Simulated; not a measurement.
# λ, α²F and ρ(T) of Os-Re-Re-Os stack of (100) layers

The plan: relax Os-Re-Re-Os stack of (100) layers, check its phonons, and, if the lattice is stable, compute its Eliashberg function and ρ(T).

Method: DFT PBEsol, scalar-relativistic, plane waves, PAW; PAW set soft_1.

Most raw output is cut from this account.

### Step 1. Set-up

The cell holds 4 atoms: 2 Os and 2 Re. Cell: a = 2.750 Å, b = 2.750 Å, c = 16.833 Å, α = 90.0°, β = 90.0°, γ = 90.0°. Vacuum lies along c.

### Step 2. Rough relaxation

The start is far from rest, so a relaxation with loose thresholds does the first part.

The input, input.yaml:

```yaml
crystal:
  lattice:
    - [2.74983, 0.0, 0.0]
    - [0.0, 2.74983, 0.0]
    - [0.0, 0.0, 16.83326]
  atoms:
    - { symbol: Os, position: [0.0, 0.0, 0.32673408] }
    - { symbol: Re, position: [0.5, 0.5, 0.44224469] }
    - { symbol: Re, position: [0.0, 0.0, 0.55775531] }
    - { symbol: Os, position: [0.5, 0.5, 0.67326592] }
  periodic: [true, true, false]
kpoints:
  mp_grid: { grid: [8, 8, 1] }
hamiltonian:
  xc: pbesol
  pseudopotentials: { kind: paw, paw: { folder: soft_1 }, xc_functional: pbe }
scf:
  occupations: { method: gaussian, width: 0.1 }
output:
  forces: true
  stress: true
  eigenvalues: true
relax:
  adjacent_minimum: "off"
  f_tol: 0.05
  max_steps: 80
  cell: { stress_2d_tol: 0.02 }
```

The run is started by

```
dft run input.yaml --threads 4 --pin off --max-ram 12288MiB --backend cpu --events-out ev --progress --plain --runs-dir out
```

Wall time 18 s (4 threads of Arm Neoverse V2, shared host); peak memory 0.65 GiB; 69 s of CPU time.

Step by step:

```tsv
step	energy less that of the first step (eV)	largest force component (eV/Å)	volume (Å³)
1	0.0000	1.9713	268.18
2	-0.2784	2.2075	252.51
3	-0.5437	0.6521	257.25
4	-0.5744	0.1367	257.06
5	-0.5753	0.0163	256.75
6*	-0.5739	0.0157	256.75
```

Relaxation steps marked * repeat the geometry before them on a plane-wave basis chosen anew for their cell, so energy and pressure can jump there.

The run keeps the 16 symmetry operations that it works with, so distortions that break them were not tested.

```tsv
cell as run	before	after	change
a (Å)	2.750	2.691	-2.2 %
b (Å)	2.750	2.691	-2.2 %
```

The atoms that moved most (Å, along periodic axes as changes of fractional coordinates times the final cell, across vacuum about the mean position):

```tsv
atom	dx	dy	dz	length
Os1	0.000	0.000	0.089	0.089
Os4	0.000	0.000	-0.089	0.089
Re2	0.000	0.000	-0.070	0.070
Re3	0.000	0.000	0.070	0.070
```

The relaxed structure:

```xyz
4
Lattice="2.6906 0.0000 0.0000 0.0000 2.6906 0.0000 0.0000 0.0000 35.4665" Properties=species:S:1:pos:R:3
Os    0.0000    0.0000    5.5890
Re    1.3453    1.3453    7.3743
Re    0.0000    0.0000    9.4590
Os    1.3453    1.3453   11.2442
```

Numbers from this step:

```
metallic on mesh  : yes
gap on the k-mesh : 0 eV
```

The relaxation ends with a largest force component of 0.016 eV/Å.

### Step 3. Relaxation

Lattice constant and positions set the bands and the force constants, so the cell is relaxed first.

input.yaml, the sections that differ from step 2:

```yaml
crystal:
  lattice:
    - [2.6905690662, 0.0, 0.0]
    - [0.0, 2.6905690662, 0.0]
    - [0.0, 0.0, 35.466521122]
  atoms:
    - { symbol: Os, position: [0.0, 0.0, 0.1575855407] }
    - { symbol: Re, position: [0.5, 0.5, 0.2079217866] }
    - { symbol: Re, position: [0.0, 0.0, 0.2667021536] }
    - { symbol: Os, position: [0.5, 0.5, 0.3170383995] }
  periodic: [true, true, false]
kpoints:
  mp_grid: { grid: [12, 12, 1] }
relax:
  adjacent_minimum: "off"
  f_tol: 0.005
  max_steps: 80
  cell: { stress_2d_tol: 0.02 }
# hamiltonian, scf, output: as in step 2
```

Run time: 35 s. Hardware: 4 threads; peak memory 0.73 GiB; 2.2 min of CPU time.

Step by step:

```tsv
step	energy less that of the first step (eV)	largest force component (eV/Å)	volume (Å³)
1	0.0000	0.2315	256.75
2	-0.0132	0.0604	260.35
3	-0.0126	0.1119	260.25
4	-0.0134	0.0223	260.51
5	-0.0134	0.0077	260.50
6	-0.0134	0.0004	260.49
7	-0.0140	0.0006	260.49
```

The log counts 1 steps on a newly chosen plane-wave basis, not all of them marked here; energy and pressure can jump at such steps. Relaxation step 3 was tried and not accepted.

```tsv
cell as run	before	after	change
a (Å)	2.691	2.710	+0.7 %
b (Å)	2.691	2.710	+0.7 %
```

The atoms that moved most (Å, along periodic axes as changes of fractional coordinates times the final cell, across vacuum about the mean position):

```tsv
atom	dx	dy	dz	length
Os1	0.000	0.000	0.036	0.036
Os4	0.000	0.000	-0.036	0.036
Re2	0.000	0.000	-0.005	0.005
Re3	0.000	0.000	0.005	0.005
```

Final coordinates:

```cif
data_structure
_symmetry_space_group_name_H-M 'P 1'
_symmetry_Int_Tables_number 1
_cell_length_a 2.7101
_cell_length_b 2.7101
_cell_length_c 35.4665
_cell_angle_alpha 90.000
_cell_angle_beta 90.000
_cell_angle_gamma 90.000
_cell_volume 260.49
loop_
_atom_site_label
_atom_site_type_symbol
_atom_site_fract_x
_atom_site_fract_y
_atom_site_fract_z
_atom_site_occupancy
Os1 Os 0.00000 0.00000 0.15861 1
Re2 Re 0.50000 0.50000 0.20777 1
Re3 Re 0.00000 0.00000 0.26686 1
Os4 Os 0.50000 0.50000 0.31601 1
```

The relaxation ends with a largest force component of 6.0e-4 eV/Å.

### Step 4. Relaxing tightly for phonons

Phonons are second derivatives about the minimum, so the remaining forces must be small: the thresholds are tightened.

input.yaml, the sections that differ from step 3:

```yaml
crystal:
  lattice:
    - [2.7101025257, 0.0, 0.0]
    - [0.0, 2.7101025257, 0.0]
    - [0.0, 0.0, 35.466521122]
  atoms:
    - { symbol: Os, position: [0.0, 0.0, 0.1586131867] }
    - { symbol: Re, position: [0.5, 0.5, 0.2077682059] }
    - { symbol: Re, position: [0.0, 0.0, 0.2668557343] }
    - { symbol: Os, position: [0.5, 0.5, 0.3160107535] }
  periodic: [true, true, false]
scf:
  occupations: { method: methfessel_paxton, width: 0.2 }
relax:
  adjacent_minimum: "off"
  f_tol: 0.001
  max_steps: 60
  cell: { stress_2d_tol: 0.002 }
# kpoints, hamiltonian, output: as in step 3
```

Run time: 31 s. Hardware: 4 threads; peak memory 0.72 GiB.

Little changed from the start: no atom moved by 0.005 Å and no cell edge by 0.1 %.

### Step 5. Lattice stability: q 2×2×1, k 6×6×1

Couplings are defined for a stable lattice alone, so phonons come first.

input.yaml, the sections that differ from step 4:

```yaml
crystal:
  lattice:
    - [2.7094951847, 0.0, 0.0]
    - [0.0, 2.7094951847, 0.0]
    - [0.0, 0.0, 35.466521122]
  atoms:
    - { symbol: Os, position: [0.0, 0.0, 0.1585807733] }
    - { symbol: Re, position: [0.5, 0.5, 0.2077463179] }
    - { symbol: Re, position: [0.0, 0.0, 0.2668776223] }
    - { symbol: Os, position: [0.5, 0.5, 0.3160431669] }
  periodic: [true, true, false]
kpoints:
  mp_grid: { grid: [6, 6, 1] }
output:
  eigenvalues: true
phonons:
  method: dfpt
  qmesh: [2, 2, 1]
  temperatures: { t_max: 1000, t_step: 50 }
  qpath:
    path: [[0.0, 0.0, 0.0], [0.0, 0.5, 0.0], [0.5, 0.5, 0.0], [0.0, 0.0, 0.0]]
    npoints: 10
# hamiltonian, scf: as in step 4
# relax: removed
```

Run time: 2.4 min. Hardware: 4 threads; peak memory 1.1 GiB; 9.2 min of CPU time.

Numbers from this step:

| Quantity | Value |
| --- | --- |
| share of imaginary modes in the plain interpolation between solved wavevectors | 0.0529 |
| highest frequency, solved or plainly interpolated | 206.3 cm⁻¹ |

Solved on the 2×2×1 mesh alone; all other wavevectors are interpolated. The phonon branches at the labelled points (cm⁻¹):

```tsv
point	branch 1	branch 2	branch 3	branch 4	branch 9	branch 10	branch 11	branch 12
Γ	0	0	0	53	144	144	166	184
halfway	53	56	68	91	159	167	177	186
X	85	85	99	99	168	168	206	206
halfway	18	18	48	48	145	145	188	188
M	-80	-80	-77	-77	153	153	172	172
halfway	40	66	68	74	147	158	173	177
Γ	0	0	0	53	144	144	166	184
```

Lowest modes at the softest wavevector of the mesh. The modes at q = (0.500, 0.500, 0.000) (shares of kinetic energy by element, %) (negative means imaginary):

```tsv
mode	frequency (cm⁻¹)	Os %	Re %
1	-80.3	98	2
2	-80.3	98	2
3	-76.8	96	4
4	-76.8	96	4
5	81.0	1	99
6	81.0	1	99
```

Displacements in mode 2 (-80.3 cm⁻¹), the largest set to 1, in the home cell:
```
Os1  1.00  0.58  0.00
Re2  0.08  0.14  0.00
Re3 -0.14 -0.08  0.00
Os4 -0.58 -1.00  0.00
```

Displacements in mode 4 (-76.8 cm⁻¹), the largest set to 1, in the home cell:
```
Os1 -0.51 -1.00  0.00
Re2 -0.20 -0.10  0.00
Re3 -0.10 -0.20  0.00
Os4 -1.00 -0.51  0.00
```

Among the solved wavevectors the lowest mode, translations apart, is -80.3 cm⁻¹, imaginary.

### Step 6. Phonons by linear response: q 3×3×1, k 9×9×1

An imaginary mode on so few k-points may come from the sampling, so the phonons are repeated with another q and k mesh.

Changes to input.yaml since step 5:

```diff
@@ -12,3 +12,3 @@
 kpoints:
-  mp_grid: { grid: [6, 6, 1] }
+  mp_grid: { grid: [9, 9, 1] }
 hamiltonian:
@@ -22,3 +22,3 @@
   method: dfpt
-  qmesh: [2, 2, 1]
+  qmesh: [3, 3, 1]
   temperatures: { t_max: 1000, t_step: 50 }
```

The job ended after 7.3 min (4 threads; peak memory 2 GiB; 28 min of CPU time).

Numbers from this step:

```
zero point energy                                                              : 0.1016 eV/cell
share of imaginary modes in the plain interpolation between solved wavevectors : 0
highest frequency, solved or plainly interpolated                              : 224.9 cm⁻¹
```

Solved on the 3×3×1 mesh alone; all other wavevectors are interpolated. The phonon branches at the labelled points (cm⁻¹):

```tsv
point	branch 1	branch 2	branch 3	branch 4	branch 9	branch 10	branch 11	branch 12
Γ	0	0	0	58	154	154	174	210
halfway	57	63	64	98	166	182	192	196
X	101	101	101	101	178	178	224	224
halfway	94	94	108	108	188	188	212	212
M	112	112	121	121	188	188	194	194
halfway	65	89	97	101	167	168	197	202
Γ	0	0	0	58	154	154	174	210
```

Among the solved wavevectors the lowest mode, translations apart, is 57.6 cm⁻¹, so these are real on this k mesh. This mesh lacks the wavevector at which the coarser one was unstable.

### Step 7. Coupling and resistivity: q 3×3×1, k 9×9×1, scattering 12×12×1

Phonons, couplings and the Boltzmann equation in one run.

Changes to input.yaml since step 6:

```diff
@@ -27 +27,5 @@
     npoints: 10
+  electrical_resistivity:
+    mesh: [12, 12, 1]
+    temperatures: [20.0, 50.0, 77.0, 100.0, 150.0, 200.0, 300.0, 400.0, 600.0, 800.0]
+  superconductivity: { mesh: [12, 12, 1] }
```

Wall time 8.6 min (4 threads); peak memory 3.8 GiB.

This step gave:

```yaml
cell_height: 35.47 Å
sheet_resistance_300k: 118.5 Ω/square, mean in the plane
resistivity_at_300_k: 42.01 μΩ cm, mean of the axes, of the whole cell with its vacuum
coupling_constant_lambda: 0.4597
density_of_states_at_the_fermi_level: 1.625 states/eV a spin and cell
log_mean_phonon_energy_omega_log: 14.34 meV
transport_coupling_constant_lambda_tr: 0.5239, 0.5239, 0 (xx, yy, zz)
drude_plasma_energy: 3.867, 3.867, 0 eV (xx, yy, zz), of the whole cell with its vacuum
second_moment_phonon_energy_omega: 16.17 meV
```

Some points of the scattering mesh along the symmetry lines, up to three branches each (those of largest λ), at most 39 rows; the frequencies are those of the scattering step, which can differ from the solved and plainly interpolated ones; single rows converge slowly. Mode couplings:

```tsv
q1	q2	q3	branch	ħω (meV)	λ_q	half width (meV)
0	0.3333	0	1	9.65	0.0688	0.0327
0	0.3333	0	6	16.24	0.0544	0.0732
0	0.3333	0	9	20.32	0.0593	0.125
0.0833	0.5	0	1	11.93	0.0683	0.0497
0.0833	0.5	0	2	11.93	0.0683	0.0497
0.0833	0.5	0	5	14.92	0.0405	0.0461
0.4167	0.5	0	1	13.43	0.0779	0.0718
0.4167	0.5	0	3	13.82	0.108	0.105
0.4167	0.5	0	4	13.82	0.108	0.105
0.3333	0.3333	0	1	11.36	0.0629	0.0414
0.3333	0.3333	0	2	11.95	0.124	0.0905
0.3333	0.3333	0	5	15.64	0.11	0.137
```

By its own test the run is not converged in the mesh. λ = 0.460 and 118 Ω per square at 300 K. The run's own test puts 7 % between its two finest meshes on the component of the resistivity at 300 K that moves most, so it is not converged. By the run's own test λ moves by 28 % between its two finest scattering meshes. A coarser mesh gave an imaginary mode at a wavevector that this mesh lacks.

[end of part 1 of 2]

[Logs are printed without paths, hosts, clocks, repeated set-up lines and the standing remarks that a program may print on its own settings, such as how far it seeks lower states.]

[Hosts, paths, dates, database ids (printed as entryN), source tags and the programs' standing remarks are cut or masked in the printed files.]
